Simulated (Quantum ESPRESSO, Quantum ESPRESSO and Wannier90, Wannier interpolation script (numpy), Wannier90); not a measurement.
# Spin Hall response of 1T TiTe2 monolayer

Aim: the intrinsic spin Hall conductivity of 1T TiTe2 monolayer and its change with filling.

Main program and level: Quantum ESPRESSO and Wannier90; PBE, plane waves, spinors with spin–orbit coupling; Wannier interpolation.

**1. Set-up**

The cell holds 3 atoms: 1 Ti and 2 Te. Its edges and angles: a = 4.089 Å, b = 4.089 Å, c = 16.440 Å, α = 90.0°, β = 90.0°, γ = 120.0°. own sheet built from covalent radii, 13 A of vacuum; start for a relaxation. Vacuum lies along c.

 

**2. Coarse relaxation**

The built sheet is only a guess, so atoms and in-plane cell are relaxed first, cheaply: no spin–orbit coupling and a coarse mesh. The height of the cell is held.

Input file relax.in:

```
&control
  calculation = 'vc-relax', prefix = 'w', outdir = './tmp', pseudo_dir = './pseudo', forc_conv_thr = 2e-03, etot_conv_thr = 1e-5, nstep = 45
/
&system
  ibrav = 0, nat = 3, ntyp = 2
  ecutwfc = 76
  occupations = 'smearing', smearing = 'fd', degauss = 0.003675
/
&electrons
  conv_thr = 1e-09, mixing_beta = 0.4, electron_maxstep = 100
/
&ions
/
&cell
  cell_dofree = '2Dxy', press_conv_thr = 2.0
/
CELL_PARAMETERS angstrom
 4.0885600000 0.0000000000 0.0000000000
 -2.0442800000 3.5407970000 0.0000000000
 0.0000000000 0.0000000000 16.4400000000
ATOMIC_SPECIES
 Ti 1.0 Ti.upf
 Te 1.0 Te.upf
ATOMIC_POSITIONS crystal
 Ti 0.0000000000 0.0000000000 0.5000000000
 Te 0.3333333300 0.6666666700 0.6045915400
 Te 0.6666666700 0.3333333300 0.3954084600
K_POINTS automatic
 5 5 1 0 0 0
```

Started as:

```
> OMP_NUM_THREADS=1 mpirun -n 4 pw.x -nk 4 -in relax.in > relax.out
```

Output:

```text
[excerpt: banner, timings and solver notes left out]
Program PWSCF v.7.5 starts
     bravais-lattice index     =            0
     lattice parameter (alat)  =       7.7263  a.u.
     unit-cell volume          =    1606.0898 (a.u.)^3
     number of atoms/cell      =            3
     number of atomic types    =            2
     number of electrons       =        44.00
     number of Kohn-Sham states=           26
[...]
Called by electrons:
     Called by c_bands:
     Called by *egterg:
     Called by h_psi:
                                        0.00s GPU  (    1445 calls)
     General routines
     Parallel routines
=------------------------------------------------------------------------------=
   JOB DONE.
=------------------------------------------------------------------------------=
=------------------------------------------------------------------------------=
   JOB DONE.
=------------------------------------------------------------------------------=
[key lines of the parts left out:]
!    total energy              =    -538.29498743 Ry
the Fermi energy is     1.0499 ev
convergence has been achieved in  15 iterations
```

Elapsed: 3.6 min, on 4 MPI ranks of Arm Neoverse V2, shared host.

Over 12 geometries the lattice constant goes from 4.089 to 3.783 Å and the thickness between the outer atoms from 3.44 to 3.45 Å; the total force ends at 2.0e-4 eV/Å.

**3. Relaxation**

A finer mesh and a tighter force limit finish the relaxation; a new start also renews the basis for the changed cell.

Input file relax.in:

```
&control
  calculation = 'vc-relax', prefix = 'w', outdir = './tmp', pseudo_dir = './pseudo', forc_conv_thr = 4e-04, etot_conv_thr = 1e-5, nstep = 45
/
&system
  ibrav = 0, nat = 3, ntyp = 2
  ecutwfc = 76
  occupations = 'smearing', smearing = 'fd', degauss = 0.003675
/
&electrons
  conv_thr = 1e-09, mixing_beta = 0.4, electron_maxstep = 100
/
&ions
/
&cell
  cell_dofree = '2Dxy', press_conv_thr = 0.5
/
CELL_PARAMETERS angstrom
 3.7834966231 0.0000000000 0.0000000000
 -1.8917483116 3.2766041908 0.0000000000
 0.0000000000 0.0000000000 16.4400000000
ATOMIC_SPECIES
 Ti 1.0 Ti.upf
 Te 1.0 Te.upf
ATOMIC_POSITIONS crystal
 Ti 0.0000000000 0.0000000000 0.5000000000
 Te 0.3333333333 0.6666666667 0.6048936431
 Te 0.6666666667 0.3333333333 0.3951063569
K_POINTS automatic
 7 7 1 0 0 0
```

Output:

```text
[excerpt: banner, timings and solver notes left out]
[banner, memory and clock lines left out]
     bravais-lattice index     =            0
     lattice parameter (alat)  =       7.1498  a.u.
     unit-cell volume          =    1375.3580 (a.u.)^3
     number of atoms/cell      =            3
     number of atomic types    =            2
     number of electrons       =        44.00
     number of Kohn-Sham states=           26
[...]
total   stress  (Ry/bohr**3)                   (kbar)     P=       -0.32
  -0.00000171  -0.00000000   0.00000000           -0.25       -0.00        0.00
  -0.00000000  -0.00000171   0.00000000           -0.00       -0.25        0.00
   0.00000000   0.00000000  -0.00000312            0.00        0.00       -0.46
     XML data file, charge density, pseudopotentials, collected wavefunctions
                                        0.00s GPU  (     912 calls)
                                        0.00s GPU  (     912 calls)
[key lines of the parts left out:]
!    total energy              =    -538.29631146 Ry
the Fermi energy is     1.1775 ev
convergence has been achieved in  15 iterations
```

The job ended after 1.9 min (4 MPI ranks; 7.5 min of CPU time).

Over 9 geometries the lattice constant goes from 3.783 to 3.762 Å and the thickness between the outer atoms from 3.45 to 3.48 Å; the total force ends at 0.014 eV/Å.

**4. The state with spin–orbit coupling**

Without spin–orbit coupling the spin Hall conductivity of a non-magnetic crystal vanishes, so the run uses two-component states. It also sets the energy scale for the windows of the Wannier step.

Input file scf.in:

```
&control
  calculation = 'scf', prefix = 'w', outdir = './tmp', pseudo_dir = './pseudo'
/
&system
  ibrav = 0, nat = 3, ntyp = 2
  ecutwfc = 71
  occupations = 'smearing', smearing = 'fd', degauss = 0.003675
  nbnd = 59
  noncolin = .true., lspinorb = .true.
/
&electrons
  conv_thr = 1e-09, mixing_beta = 0.4, mixing_mode = 'plain', electron_maxstep = 100
/
CELL_PARAMETERS angstrom
 3.76203254 0.00000000 0.00000000
 -1.88101627 3.25801575 0.00000000
 0.00000000 0.00000000 16.44000000
ATOMIC_SPECIES
 Ti 1.0 Ti.upf
 Te 1.0 Te.upf
ATOMIC_POSITIONS crystal
 Ti -0.00000000 0.00000000 0.50000000
 Te 0.33333333 0.66666667 0.60592730
 Te 0.66666667 0.33333333 0.39407270
K_POINTS automatic
 7 7 1 0 0 0
```

Started as:

```
> OMP_NUM_THREADS=1 mpirun -n 4 pw.x -nk 4 -in scf.in > scf.out
```

Output:

```text
[excerpt: banner, timings and solver notes left out]
[banner, memory and clock lines left out]
     bravais-lattice index     =            0
     lattice parameter (alat)  =       7.1092  a.u.
     unit-cell volume          =    1359.7972 (a.u.)^3
     number of atoms/cell      =            3
     number of atomic types    =            2
     number of electrons       =        44.00
     number of Kohn-Sham states=           59
     kinetic-energy cutoff     =      71.0000  Ry
     charge density cutoff     =     284.0000  Ry
     scf convergence threshold =      1.0E-09
     mixing beta               =       0.4000
     number of iterations used =            8  plain     mixing
     Exchange-correlation= PBE
                           (   1   4   3   4   0   0   0)
     Non magnetic calculation with spin-orbit
     celldm(1)=   7.109211  celldm(2)=   0.000000  celldm(3)=   0.000000
     celldm(4)=   0.000000  celldm(5)=   0.000000  celldm(6)=   0.000000
     crystal axes: (cart. coord. in units of alat)
               a(1) = (   1.000000   0.000000   0.000000 )
               a(2) = (  -0.500000   0.866025   0.000000 )
               a(3) = (   0.000000   0.000000   4.369978 )
     reciprocal axes: (cart. coord. in units 2 pi/alat)
               b(1) = (  1.000000  0.577350 -0.000000 )
               b(2) = (  0.000000  1.154701  0.000000 )
               b(3) = (  0.000000 -0.000000  0.228834 )
     PseudoPot. # 1 for Ti read from file:
     ./pseudo/Ti.upf
     Pseudo is Norm-conserving + core correction, Zval = 12.0
     Generated using ONCVPSP code by D. R. Hamann
     PseudoPot. # 2 for Te read from file:
     ./pseudo/Te.upf
     Pseudo is Norm-conserving + core correction, Zval = 16.0
     Generated using ONCVPSP code by D. R. Hamann
     atomic species   valence    mass     pseudopotential
     Ti               12.00     1.00000     Ti( 1.00)
     Te               16.00     1.00000     Te( 1.00)
     12 Sym. Ops., with inversion, found
   Cartesian axes
     site n.     atom                  positions (alat units)
         1        Ti     tau(   1) = (   0.0000000   0.0000000   2.1849891  )
         2        Te     tau(   2) = (  -0.0000000   0.5773503   2.6478891  )
         3        Te     tau(   3) = (   0.5000000   0.2886751   1.7220891  )
     number of k points=     8  Fermi-Dirac smearing, width (Ry)=  0.0037
                       cart. coord. in units 2pi/alat
        k(    1) = (   0.0000000   0.0000000   0.0000000), wk =   0.0204082
[... cut ...]
   -35.9437 -35.9437 -34.5269 -34.5269 -34.5248 -34.5248 -34.4984 -34.4984
   -34.4965 -34.4965 -34.4761 -34.4761 -34.4741 -34.4741 -32.9424 -32.9424
   -32.3039 -32.3039 -32.2735 -32.2735 -10.1025 -10.1025  -9.5066  -9.5066
    -2.3137  -2.3137  -1.7003  -1.7003  -0.9766  -0.9766  -0.2675  -0.2675
     0.0208   0.0208   0.5772   0.5772   1.7522   1.7522   2.4025   2.4025
     2.6594   2.6594   3.6042   3.6042   3.8431   3.8431   6.2399   6.2400
     6.7030   6.7030   7.7997
          k = 0.1429 0.4124 0.0000 ( 13733 PWs)   bands (ev):
   -56.2598 -56.2598 -35.9809 -35.9809 -35.9796 -35.9796 -35.9452 -35.9452
   -35.9432 -35.9432 -34.5250 -34.5250 -34.5225 -34.5225 -34.5011 -34.5011
   -34.4956 -34.4956 -34.4758 -34.4758 -34.4731 -34.4731 -32.9470 -32.9470
   -32.3154 -32.3154 -32.2713 -32.2713  -9.4668  -9.4668  -9.1525  -9.1525
    -2.6840  -2.6840  -2.3405  -2.3405  -1.3969  -1.3969  -0.7374  -0.7374
    -0.4580  -0.4580  -0.0367  -0.0367   1.8161   1.8161   2.3947   2.3947
     2.6913   2.6913   3.4025   3.4025   4.2081   4.2081   6.4252   6.4252
     7.2580   7.2580   7.3820
          k = 0.1429 0.5774 0.0000 ( 13714 PWs)   bands (ev):
   -56.2593 -56.2593 -35.9806 -35.9806 -35.9788 -35.9788 -35.9454 -35.9454
   -35.9430 -35.9430 -34.5248 -34.5248 -34.5209 -34.5209 -34.5023 -34.5023
   -34.4951 -34.4951 -34.4757 -34.4757 -34.4726 -34.4726 -32.9491 -32.9491
   -32.3205 -32.3205 -32.2702 -32.2702  -9.0498  -9.0498  -9.0299  -9.0299
    -3.3517  -3.3517  -2.6401  -2.6401  -1.1550  -1.1550  -0.7737  -0.7737
    -0.6836  -0.6836  -0.3184  -0.3184   1.7654   1.7654   2.4833   2.4833
     2.6687   2.6687   3.6196   3.6196   4.1734   4.1734   6.2377   6.2377
     6.6376   6.6376   8.0810
          k = 0.2857 0.4949 0.0000 ( 13746 PWs)   bands (ev):
   -56.2592 -56.2592 -35.9803 -35.9803 -35.9788 -35.9788 -35.9448 -35.9448
   -35.9435 -35.9435 -34.5242 -34.5242 -34.5208 -34.5208 -34.5015 -34.5015
   -34.4965 -34.4965 -34.4749 -34.4749 -34.4733 -34.4733 -32.9494 -32.9494
   -32.3207 -32.3207 -32.2712 -32.2712  -9.0220  -9.0220  -8.9419  -8.9419
    -2.8286  -2.8286  -2.5029  -2.5029  -1.8369  -1.8369  -1.2730  -1.2730
    -0.7681  -0.7681  -0.5103  -0.5103   2.2180   2.2180   2.3823   2.3823
     2.5788   2.5788   3.3453   3.3453   4.0494   4.0494   6.4723   6.4723
     7.0174   7.0175   7.6608
     the Fermi energy is     1.2169 ev
!    total energy              =    -538.09026159 Ry
     estimated scf accuracy    <          5.3E-10 Ry
     smearing contrib. (-TS)   =      -0.00135902 Ry
     internal energy E=F+TS    =    -538.08890257 Ry
     The total energy is F=E-TS. E is the sum of the following terms:
     one-electron contribution =   -1514.05194645 Ry
     hartree contribution      =     757.90611172 Ry
     xc contribution           =    -115.87513815 Ry
     ewald contribution        =     333.93207031 Ry
     convergence has been achieved in  10 iterations
     XML data file, charge density, pseudopotentials, collected wavefunctions
                                        0.00s GPU  (     116 calls)
                                        0.00s GPU  (     116 calls)
```

Run time: 56 s. Hardware: 4 MPI ranks.

This step gave:

```
Fermi energy : 1.217 eV
```

The run, held to time reversal, converged; its Fermi energy lies at 1.22 eV on this program's zero.

**5. States along a path**

A path that lies mostly off the mesh serves as the test of the interpolation.

Input file bands.in:

```
&control
  calculation = 'bands', prefix = 'w', outdir = './tmp', pseudo_dir = './pseudo', verbosity = 'low'
/
&system
  ibrav = 0, nat = 3, ntyp = 2
  ecutwfc = 71
  occupations = 'smearing', smearing = 'fd', degauss = 0.003675
  nbnd = 59
  noncolin = .true., lspinorb = .true.
/
&electrons
  conv_thr = 1e-09, mixing_beta = 0.4, mixing_mode = 'plain', electron_maxstep = 100, diago_full_acc = .true.
/
CELL_PARAMETERS angstrom
 3.76203254 0.00000000 0.00000000
 -1.88101627 3.25801575 0.00000000
 0.00000000 0.00000000 16.44000000
ATOMIC_SPECIES
 Ti 1.0 Ti.upf
 Te 1.0 Te.upf
ATOMIC_POSITIONS crystal
 Ti -0.00000000 0.00000000 0.50000000
 Te 0.33333333 0.66666667 0.60592730
 Te 0.66666667 0.33333333 0.39407270
K_POINTS crystal_b
4
 0.00000000 0.00000000 0.00000000 10
 0.50000000 -0.00000000 0.00000000 10
 0.33333333 0.33333333 0.00000000 10
 0.00000000 0.00000000 0.00000000 10
```

Started as:

```
> OMP_NUM_THREADS=1 mpirun -n 4 pw.x -nk 4 -in bands.in > bands.out
```

Output:

```text
[excerpt: banner, timings and solver notes left out]
[banner, memory and clock lines left out]
     bravais-lattice index     =            0
     lattice parameter (alat)  =       7.1092  a.u.
     unit-cell volume          =    1359.7972 (a.u.)^3
     number of atoms/cell      =            3
     number of atomic types    =            2
     number of electrons       =        44.00
     number of Kohn-Sham states=           59
     kinetic-energy cutoff     =      71.0000  Ry
     charge density cutoff     =     284.0000  Ry
     Exchange-correlation= PBE
[...]
-35.9442 -35.9442 -34.5311 -34.5311 -34.5260 -34.5260 -34.4979 -34.4979
   -34.4946 -34.4946 -34.4765 -34.4765 -34.4758 -34.4758 -32.9367 -32.9367
   -32.2886 -32.2886 -32.2761 -32.2761 -10.7255 -10.7255  -9.8999  -9.8999
    -2.9725  -2.9725  -0.3598  -0.3598  -0.2542  -0.2542  -0.0957  -0.0957
     1.6695   1.6695   1.6767   1.6767   1.7677   1.7677   2.0467   2.0467
     2.7310   2.7310   4.3465   4.3465   4.8272   4.8272   5.3352   5.3352
     5.9726   5.9726   6.8494
     XML data file, pseudopotentials, collected wavefunctions
                                        0.00s GPU  (     454 calls)
                                        0.00s GPU  (     454 calls)
```

Wall time 2.7 min (4 MPI ranks); 11 min of CPU time.

**6. Non-self-consistent run**

This interface needs every point of a uniform mesh, without symmetry, and many empty states for the outer window.

Input file nscf.in:

```
&control
  calculation = 'nscf', prefix = 'w', outdir = './tmp', pseudo_dir = './pseudo', verbosity = 'low'
/
&system
  ibrav = 0, nat = 3, ntyp = 2
  ecutwfc = 71
  occupations = 'smearing', smearing = 'fd', degauss = 0.003675
  nbnd = 122
  noncolin = .true., lspinorb = .true.
  nosym = .true., noinv = .true.
/
&electrons
  conv_thr = 1e-09, mixing_beta = 0.4, mixing_mode = 'plain', electron_maxstep = 100, diago_full_acc = .true.
/
CELL_PARAMETERS angstrom
 3.76203254 0.00000000 0.00000000
 -1.88101627 3.25801575 0.00000000
 0.00000000 0.00000000 16.44000000
ATOMIC_SPECIES
 Ti 1.0 Ti.upf
 Te 1.0 Te.upf
ATOMIC_POSITIONS crystal
 Ti -0.00000000 0.00000000 0.50000000
 Te 0.33333333 0.66666667 0.60592730
 Te 0.66666667 0.33333333 0.39407270
K_POINTS crystal
16
 0.0000000000 0.0000000000 0.0000000000 0.06250000
 0.0000000000 0.2500000000 0.0000000000 0.06250000
 0.0000000000 0.5000000000 0.0000000000 0.06250000
 ... (the rest of the uniform mesh)
```

Started as:

```
> OMP_NUM_THREADS=1 mpirun -n 4 pw.x -nk 4 -in nscf.in > nscf.out
```

Output:

```text
[excerpt: banner, timings and solver notes left out]
[banner, memory and clock lines left out]
     bravais-lattice index     =            0
     lattice parameter (alat)  =       7.1092  a.u.
     unit-cell volume          =    1359.7972 (a.u.)^3
     number of atoms/cell      =            3
     number of atomic types    =            2
     number of electrons       =        44.00
     number of Kohn-Sham states=          122
     kinetic-energy cutoff     =      71.0000  Ry
     charge density cutoff     =     284.0000  Ry
[...]
13.1625  13.1625  13.5006  13.5006  15.4083  15.4083  15.7985  15.7985
    16.0625  16.0625  16.2971  16.2971  16.8671  16.8671  16.9194  16.9194
    17.2159  17.2159  17.4290  17.4290  17.6361  17.6361  17.9504  17.9504
    19.0658  19.0658  19.3703  19.3703  19.4824  19.4824  19.7756  19.7756
    20.3919  20.3919
     the Fermi energy is     1.1711 ev
     (compare with:     1.2169 eV, computed in scf)
     XML data file, pseudopotentials, collected wavefunctions
                                        0.00s GPU  (     247 calls)
                                        0.00s GPU  (     247 calls)
```

Elapsed: 4.7 min, on 4 MPI ranks.

**7. The interface to Wannier90**

Overlaps between neighbouring points give spreads and the position operator; the spin matrices serve the spin current.

Input file pw2wan.in:

```
&inputpp
  outdir = './tmp', prefix = 'w', seedname = 'w'
  write_mmn = .true., write_amn = .true., write_spn = .true., spn_formatted = .true.
/
```

Started as:

```
> OMP_NUM_THREADS=1 mpirun -n 4 pw2wannier90.x -in pw2wan.in > pw2wannier90.out
```

Output:

```text
[excerpt: banner, timings and solver notes left out]
[banner, memory and clock lines left out]
     Reading nscf_save data
     ./tmp/w.save/
     IMPORTANT: XC functional enforced from input :
     Exchange-correlation= PBE
                           (   1   4   3   4   0   0   0)
     Any further DFT definition will be discarded
     Please, verify this is what you really want
     Reading collected, re-writing distributed wavefunctions
      Spin CASE ( non-collinear )
  Wannier mode is: standalone
  -----------------
  *** Reading nnkp
  -----------------
[...]
0.000000    0.000000    2.184989  2  1  1    1.000000
[... cut ...]
  *** Compute  A projections
  Number of local k points =       16
  AMN calculated
  ---------------
  *** Compute  M
  ---------------
  Number of local k points =       16
  MMN calculated
  ------------------
  *** Compute  Spin
  ------------------
  Number of local k points =       16
  SPIN calculated
  *** Orbital terms are not computed
  *** SHC terms are not computed
  ----------------
  *** Write bands
  ----------------
  *** Plot info is not printed
  *** Parity info is not printed
  ------------
  *** Stop pp
  ------------
     Internal routines:
     Internal routines:
```

Run time: 33 s. Hardware: 4 MPI ranks.

(Continued in part 2 of 3.)

[Logs and program files are shortened in this print: banners, set-up blocks, solver, clock and traceback lines can be left out without a mark of their own.]

[Logs are printed without paths, hosts, clocks, repeated set-up lines and the standing remarks that a program may print on its own settings, such as how far it seeks lower states.]

[Hosts, paths, dates, database ids (printed as entryN), source tags and the programs' standing remarks are cut or masked in the printed files.]

[Where a cell is said to come from a database of computed structures, the database is the Materials Project.]

[Lattice constants of own cells that a recipe calls measured were typed without a cited source.]
